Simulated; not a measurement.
# Twisted h-SiC/h-AlN monolayer on bilayer, 46.83° (114 atoms): a short ab initio trajectory

Aim: follow twisted h-SiC/h-AlN monolayer on bilayer, 46.83° (114 atoms) for a short time with forces from DFT, then look at structure and electrons in the last frame.

Method: Kohn-Sham DFT, PBE+D4, PAW (set soft_2), plane waves.

**1. The starting structure**

The cell holds 114 atoms: 38 Si, 38 C, 19 Al and 19 N. Cell: a = 13.578 Å, b = 13.578 Å, c = 18.580 Å, α = 90.0°, β = 90.0°, γ = 120.0°. It derives from SiC and AlN. h-SiC (a = 3.1 Å) under h-AlN (a = 3.13 Å), monolayer on bilayer, commensurate cell of 19 unit cells a layer, twist 46.83 deg, both strained to the mean lattice constant; facing planes 3.19, 3.39 Å apart; 12 Å of vacuum; layers as built, displaced by a Gaussian of 0.01 Å. Regions: layer 1, 38 atoms (19 Si and 19 C); layer 2, 38 atoms (19 Si and 19 C); layer 3, 38 atoms (19 Al and 19 N). Vacuum lies along c.

What the set-up can't give: Sampling is at Γ alone, for a cell whose shortest periodic width is 12 Å.

**2. Dynamics started at 300 K**

Without a thermostat the total energy must stay constant, which tests forces and time step. The time step is 1.0 fs.

Input file input.yaml:

```yaml
crystal:
  lattice:
    - [13.578, 0.0, 0.0]
    - [-6.789, 11.75889, 0.0]
    - [0.0, 0.0, 18.58]
  atoms:
    - { symbol: Si, position: [0.17627, 0.77215, 0.32384] }
    - { symbol: C, position: [0.1922, 0.64884, 0.32337] }
    - { symbol: Si, position: [0.28126, 0.03567, 0.32338] }
    - { symbol: C, position: [0.29895, 0.91187, 0.32316] }
    [... 104 atom lines left out ...]
    - { symbol: Al, position: [0.07062, 0.5626, 0.67719] }
    - { symbol: "N", position: [0.08738, 0.7023, 0.67701] }
    - { symbol: Al, position: [0.91183, 0.29733, 0.67768] }
    - { symbol: "N", position: [0.92881, 0.43775, 0.67627] }
    - { symbol: Al, position: [0.96478, 0.7187, 0.67717] }
    - { symbol: "N", position: [0.98306, 0.85978, 0.67701] }
kpoints:
  mp_grid: { grid: [1, 1, 1] }
hamiltonian:
  xc: pbe
  dispersion: d4
scf:
  occupations: { method: fermi_dirac, width: 0.05 }
output:
  forces: true
md:
  timestep: 1.0
  n_steps: 83
  ensemble: nve
  temperature: 300
  initial_velocities: maxwell_boltzmann
  seed: 9355
```

Command:

```sh
dft run input.yaml --threads 4 --pin off --max-ram 8192MiB --backend cpu --events-out ev --progress --plain --runs-dir out
```

Wall time 19 min (4 threads of Arm Neoverse V2, shared host); peak memory 3.4 GiB; 75 min of CPU time.

The program notes that the dispersion model switches parameters near this geometry and it switched symmetry off.

The trajectory, sampled:

```
time (fs)  T (K)  potential (meV/atom)  conserved (meV/atom)
      0.0    300                   0.0                  0.00
      6.0    216                  10.8                  0.07
     11.0    176                  16.0                  0.08
     17.0    193                  13.7                  0.02
     22.0    140                  20.5                  0.06
     28.0    111                  24.3                  0.08
     33.0    169                  16.8                  0.03
     39.0    165                  17.3                  0.05
     44.0    142                  20.3                  0.08
     50.0    189                  14.2                  0.04
     55.0    204                  12.3                  0.03
     61.0    160                  18.0                  0.07
     66.0    165                  17.4                  0.06
     72.0    192                  13.8                  0.04
     77.0    192                  13.9                  0.06
     83.0    204                  12.3                  0.05
```

Mean square displacement from the first frame to the last: Si 0.018 Å², C 0.020 Å², Al 0.026 Å², N 0.044 Å².

Table of mean square displacement by time lag:

```
time lag (fs)  Al (Å²)   C (Å²)   N (Å²)  Si (Å²)
          1.0   1.7e-5   3.9e-5   3.2e-5   1.4e-5
          2.0   6.7e-5   1.6e-4   1.3e-4   5.7e-5
          4.0   2.6e-4   6.1e-4   5.0e-4   2.3e-4
          7.0   7.7e-4  0.00173  0.00146   6.7e-4
          9.0  0.00124  0.00271  0.00233  0.00106
         11.0  0.00179  0.00378  0.00333  0.00153
         12.0  0.00208  0.00433  0.00388  0.00179
         14.0  0.00272  0.00542  0.00503  0.00233
         18.0  0.00411  0.00738  0.00748  0.00351
         19.0  0.00447  0.00780  0.00811  0.00381
         21.0  0.00519  0.00853  0.00937  0.00443
         23.0  0.00590  0.00913   0.0106  0.00505
         24.0  0.00626  0.00940   0.0113  0.00536
         28.0  0.00764   0.0104   0.0139  0.00661
         30.0  0.00830   0.0109   0.0152  0.00724
         31.0  0.00863   0.0112   0.0159  0.00756
         33.0  0.00927   0.0118   0.0173  0.00821
         35.0  0.00990   0.0126   0.0188  0.00887
         38.0   0.0108   0.0139   0.0212  0.00986
         40.0   0.0114   0.0149   0.0229   0.0105
         42.0   0.0120   0.0160   0.0247   0.0112
```

Over the second half of 83 fs the temperature averages 180 K, rising from about 162 to 195 K (means over the first and last quarter of that half). The conserved energy stays within 0.09 meV/atom. From first frame to last N has the largest mean square displacement, 0.044 Å² at the end; the farthest move is 0.47 Å. The mean temperature of 180 K lies well off the 300 K of the input: without a thermostat, part of the starting kinetic energy flows into potential energy (about half from a start near a minimum). The run spans 0.08 ps, too short for its means to be equilibrium values.

**3. Local order late in the run**

The g(r) is a mean over the second half; what follows it is taken at the last frame.

Mean of 15 frames; normalised to the volume that the atoms fill. g(r), total and by pair (bins of 0.2 Å):

```
r (Å)  total   C-C  C-Si  C-Al   C-N  Si-Si  Si-Al
 1.70   2.22  0.00  6.90  0.00  0.00   0.00   0.00
 1.90   2.49  0.00  7.25  0.00  0.00   0.00   0.00
 2.10   0.00  0.00  0.00  0.00  0.00   0.00   0.00
 2.30   0.00  0.00  0.00  0.00  0.00   0.00   0.00
 2.50   0.00  0.00  0.00  0.00  0.00   0.00   0.00
 2.70   0.00  0.00  0.00  0.00  0.00   0.00   0.00
 2.90   0.03  0.01  0.06  0.01  0.00   0.00   0.00
 3.10   3.16  9.35  0.22  0.13  0.00   9.41   0.00
 3.30   0.21  0.09  0.37  0.27  0.08   0.03   0.08
 3.50   1.08  0.75  2.15  0.31  0.63   0.80   0.74
 3.70   1.43  1.73  2.68  0.50  0.63   1.83   0.69
 3.90   0.49  0.83  0.44  0.49  0.64   0.71   0.49
 4.10   0.28  0.03  0.01  0.70  0.44   0.00   0.53
 4.30   0.38  0.00  0.51  0.77  0.41   0.00   0.44
 4.50   0.53  0.00  1.34  0.52  0.48   0.03   0.53
 4.70   1.67  0.73  4.29  0.48  0.59   0.70   0.46
 4.90   0.78  1.04  1.13  0.42  0.38   1.06   0.49
 5.10   0.23  0.18  0.03  0.37  0.45   0.17   0.43
 5.30   0.72  1.61  0.00  0.31  0.53   1.68   0.48
 5.50   0.76  1.71  0.06  0.48  0.51   1.57   0.53
 5.70   0.74  1.66  0.83  0.35  0.37   1.79   0.38
 5.90   0.47  0.92  0.48  0.39  0.38   0.89   0.34
 6.10   0.39  0.47  0.22  0.41  0.31   0.40   0.38
 6.30   0.99  1.89  0.81  0.43  0.41   1.97   0.33
 6.50   0.90  0.00  2.30  0.44  0.30   0.00   0.39
 6.70   0.28  0.00  0.00  0.64  0.56   0.00   0.61
 6.90   0.38  0.00  0.40  0.70  0.63   0.00   0.66
 7.10   0.72  0.49  1.26  0.52  0.65   0.50   0.62
```

Bonds by pair of elements; cutoffs follow the first minimum of g(r), held within bounds set by covalent radii, and pairs that aren't listed don't count as bonded (cutoffs were set anew for this text, so counts can differ from the run's own analysis):

```
pair A-B  cutoff (Å)  bonds  mean length (Å)  spread (Å)  shortest (Å)  B about A  A about B
    C-Si        2.23    114             1.80       0.027          1.73          3          3
    Al-N        2.27     57             1.80       0.025          1.75          3          3
```

How many atoms have how many bonded neighbours:

```
element  mean   3
     Al     3  19
      C     3  38
      N     3  19
     Si     3  38
```

Bond angles, per cent of each kind in bins of 5°:

```
angle (°)  C-Si-C  Si-C-Si  N-Al-N  Al-N-Al
  110–115     0.0      0.9     3.5      3.5
  115–120    52.6     52.6    43.9     59.6
  120–125    47.4     46.5    50.9     36.8
  125–130     0.0      0.0     1.8      0.0
```

Bond angles (no mean is given where the spread exceeds 20°):

```
  angle  count  mean (°)  spread (°)
 C-Si-C    114       120         1.5
Si-C-Si    114       120         1.7
 N-Al-N     57       120         2.5
Al-N-Al     57       120         2.3
```

First main peaks of g(r), for some of the pairs, lie near 3.12 Å (C-C), 1.80 Å (C-Si) and 3.12 Å (Si-Si). With the cutoffs above, all Al atoms have 3, all C atoms have 3, all N atoms have 3 and all Si atoms have 3 bonded neighbours. The C-Si-C angle averages 120° with a spread of 1.5°.

**4. Single point at the last frame**

The last frame is solved once more, with the analyses that the dynamics left out.

Input file input.yaml:

```yaml
crystal:
  lattice:
    - [13.578, 0.0, 0.0]
    - [-6.789, 11.75889, 0.0]
    - [0.0, 0.0, 18.58]
  atoms:
    - { symbol: Si, position: [0.17339, 0.77268, 0.32093] }
    - { symbol: C, position: [0.19066, 0.64906, 0.32654] }
    - { symbol: Si, position: [0.28207, 0.03653, 0.31494] }
    - { symbol: C, position: [0.29859, 0.91498, 0.31853] }
    [... 104 atom lines left out ...]
    - { symbol: Al, position: [0.07291, 0.56481, 0.68028] }
    - { symbol: "N", position: [0.09076, 0.70767, 0.68555] }
    - { symbol: Al, position: [0.91829, 0.30539, 0.6744] }
    - { symbol: "N", position: [0.92802, 0.44073, 0.67247] }
    - { symbol: Al, position: [0.96377, 0.72325, 0.67741] }
    - { symbol: "N", position: [0.98825, 0.86465, 0.66588] }
kpoints:
  mp_grid: { grid: [1, 1, 1] }
hamiltonian:
  xc: pbe
  dispersion: d4
scf:
  occupations: { method: fermi_dirac, width: 0.05 }
output:
  forces: true
  populations: true
  dos:
    method: { smearing: { sigma: 0.08 } }
    de: 0.1
    projected:
      site_lists:
        Al: [Al]
        C: [C]
        "N": ["N"]
        Si: [Si]
        layer_1: [0, 1, 2, 3, 4, 5, 6, 7, 8, 9, 10, 11, 12, 13, 14, 15, 16, 17, 18, 19, 20, 21, 22, 23, 24, 25, 26, 27, 28, 29, 30, 31, 32, 33, 34, 35, 36, 37]
        layer_2: [38, 39, 40, 41, 42, 43, 44, 45, 46, 47, 48, 49, 50, 51, 52, 53, 54, 55, 56, 57, 58, 59, 60, 61, 62, 63, 64, 65, 66, 67, 68, 69, 70, 71, 72, 73, 74, 75]
        layer_3: [76, 77, 78, 79, 80, 81, 82, 83, 84, 85, 86, 87, 88, 89, 90, 91, 92, 93, 94, 95, 96, 97, 98, 99, 100, 101, 102, 103, 104, 105, 106, 107, 108, 109, 110, 111, 112, 113]
  eigenvalues: true
  write_density: true
  write_potential: true
  volumetric_format: npy
  elf: true
```

Elapsed: 49 s, on 4 threads; peak memory 3.2 GiB.

The program notes that the exchange-correlation potential is rough where the density is thin.

The run gave:

```yaml
free_energy: -51239.7563 eV
free_energy_per_atom: -449.4715 eV/atom
scf_cycles: 9
r_m_s_force_component: 0.5825 eV/Å
longest_force: 2.158 eV/Å
fermi_energy: 1.71 eV
spacing_of_highest_filled_and_lowest_empty_level: 2.279 eV
spilling_of_the_projection: 0.01121
```

Length of the force by element:

```
element  coordination  atoms  mean length of the force (eV/Å)  spread  least  most
     Al           all     19                            0.828   0.448  0.251  1.85
      C           all     38                             1.03   0.443  0.287  2.07
      N           all     19                            0.902   0.275  0.262  1.40
     Si           all     38                            0.844   0.452  0.273  2.16
```

Löwdin charges by element (they lack the spilled electrons, 0.045 e an atom on average):

```
element  coordination  atoms  mean charge (e)  spread  least    most
     Al           all     19             1.15  0.0131   1.12    1.17
      C           all     38           -0.988  0.0096  -1.01  -0.966
      N           all     19            -1.08  0.0093  -1.10   -1.06
     Si           all     38             1.09  0.0205   1.05    1.13
```

By region:

```
 region  atoms  mean length of the force (eV/Å)
layer 1     38                            0.879
layer 2     38                            0.992
layer 3     38                            0.865
```

States in the cell by windows of 1 eV, zero at the Fermi level; the larger projections on atomic orbitals stand beside the total:

```
from (eV)  to (eV)  total  layer 1   C p  layer 2  layer 3  Si p   N p
      -14      -13   32.3      1.9   0.6      9.8     20.5   2.0   0.1
      -13      -12   35.9     22.7   2.0     12.8      0.1  10.4   0.0
      -12      -11   12.0      1.0   0.5     10.9      0.0   3.9   0.0
      -11       -9    0.0      0.0   0.0      0.0      0.0   0.0   0.0
       -9       -8   41.9     23.4  20.9     18.2      0.1   5.6   0.0
       -8       -7    6.1      0.5   3.0      5.5      0.0   0.9   0.0
       -7       -6   16.0     10.9   7.0      1.6      3.4   4.7   2.3
       -6       -5   64.7     18.3  24.3     24.6     21.3  12.6  14.3
       -5       -4   43.3     14.9  16.3     10.6     17.4   8.2  12.8
       -4       -3   63.9     21.9  31.8     25.8     15.4  15.1  11.1
       -3       -2   70.2     15.9  22.2     14.4     38.9   7.9  32.8
       -2       -1   35.9      6.4  16.2     12.2     16.2   2.4  15.0
       -1        1    0.0      0.0   0.0      0.0      0.0   0.0   0.0
        1        2   34.4     18.1   5.8     11.2      2.2  21.8   0.4
        2        3   42.3     15.6   5.5     13.3      5.4  13.1   0.9
        3        4   32.0      7.1   4.0      9.7      7.4   5.7   1.5
        4        5   81.1     19.5  10.7     14.9     27.3  11.9   3.4
```

The curve was stored every 0.100 eV, coarse against its broadening of 0.08 eV, so these counts are rough.

Between -16 and -14 eV lie 34 more states.

The levels nearest the highest filled one (over half full), pooled over k-points and spins:

```
level less the highest filled one (eV)  occupation
                                -0.110           2
                               -0.0785           2
                               -0.0712           2
                                -0.056           2
                               -0.0266           2
                                     0           2
                                  2.28           0
                                  2.32           0
                                  2.36           0
                                  2.39           0
                                  2.43           0
                                  2.44           0
```

Planar average of the electrostatic potential energy along the normal, with the Fermi level as zero, after a running mean with a triangular window 4 Å wide at its base:

```
height (Å)  potential energy (eV)
       0.0                   3.84
       0.6                   3.82
       1.0                   3.81
       1.6                   3.78
       2.1                   3.76
       2.7                   3.69
       3.1                   3.52
       3.7                   2.60
       4.2                   0.78
       4.8                  -2.87
       5.2                  -5.73
       5.8                  -8.27
       6.4                  -7.46
       6.8                  -5.45
       7.4                  -3.65
       7.9                  -3.81
       8.5                  -5.88
       8.9                  -7.66
       9.5                  -7.64
      10.0                  -5.71
      10.6                  -2.93
      11.0                  -1.81
      11.6                  -2.30
      12.0                  -3.59
      12.6                  -4.45
      13.2                  -3.15
      13.7                  -1.25
      14.3                   1.36
      14.7                   2.80
      15.3                   3.69
      15.8                   3.87
      16.4                   3.91
      16.8                   3.90
      17.4                   3.89
      17.8                   3.87
      18.4                   3.85
```

Mean Löwdin charges: Al +1.15, C -0.99, N -1.08, Si +1.09 e (they miss 1.1 % of the electrons, so they add up to more than the cell's charge). The potential slopes across the vacuum by 0.035 eV/Å: the slab bears a dipole, and with periodic images along the normal there is no flat vacuum level to read.

**5. Summary of results**

```
mean temperature, second half                                : 179.9 K
temperature swing, second half                               : 19.63 K
slope of the conserved energy against time, by least squares : 0.0496 meV/atom/ps
free energy per atom                                         : -449.4715 eV/atom
r.m.s. force component                                       : 0.5825 eV/Å
gap (highest filled to lowest empty level)             : 2.279 eV
wall time of the 2 DFT runs                                  : 20 min
```

Over the second half of 83 fs the temperature averages 180 K, rising from about 162 to 195 K (means over the first and last quarter of that half). The conserved energy stays within 0.09 meV/atom. The mean temperature of 180 K lies well off the 300 K of the input: without a thermostat, part of the starting kinetic energy flows into potential energy (about half from a start near a minimum). The run spans 0.08 ps, too short for its means to be equilibrium values. With the cutoffs above, all Al atoms have 3, all C atoms have 3, all N atoms have 3 and all Si atoms have 3 bonded neighbours. The highest filled and lowest empty levels differ by 2.28 eV at Γ alone; the mesh holds the band edges only if they fold onto it, so the gap at this level can be narrower or closed, while semilocal functionals tend to narrow gaps against experiment.

**Limits.** The program warns that the dispersion model switches its C6 values near this geometry, which can put artefacts into forces and pressure. The slab bears a dipole and has periodic images along its normal, so a spurious field crosses the vacuum.

[Logs are printed without paths, hosts, clocks, repeated set-up lines and the standing remarks that a program may print on its own settings, such as how far it seeks lower states.]

[Hosts, paths, dates, database ids (printed as entryN), source tags and the programs' standing remarks are cut or masked in the printed files.]
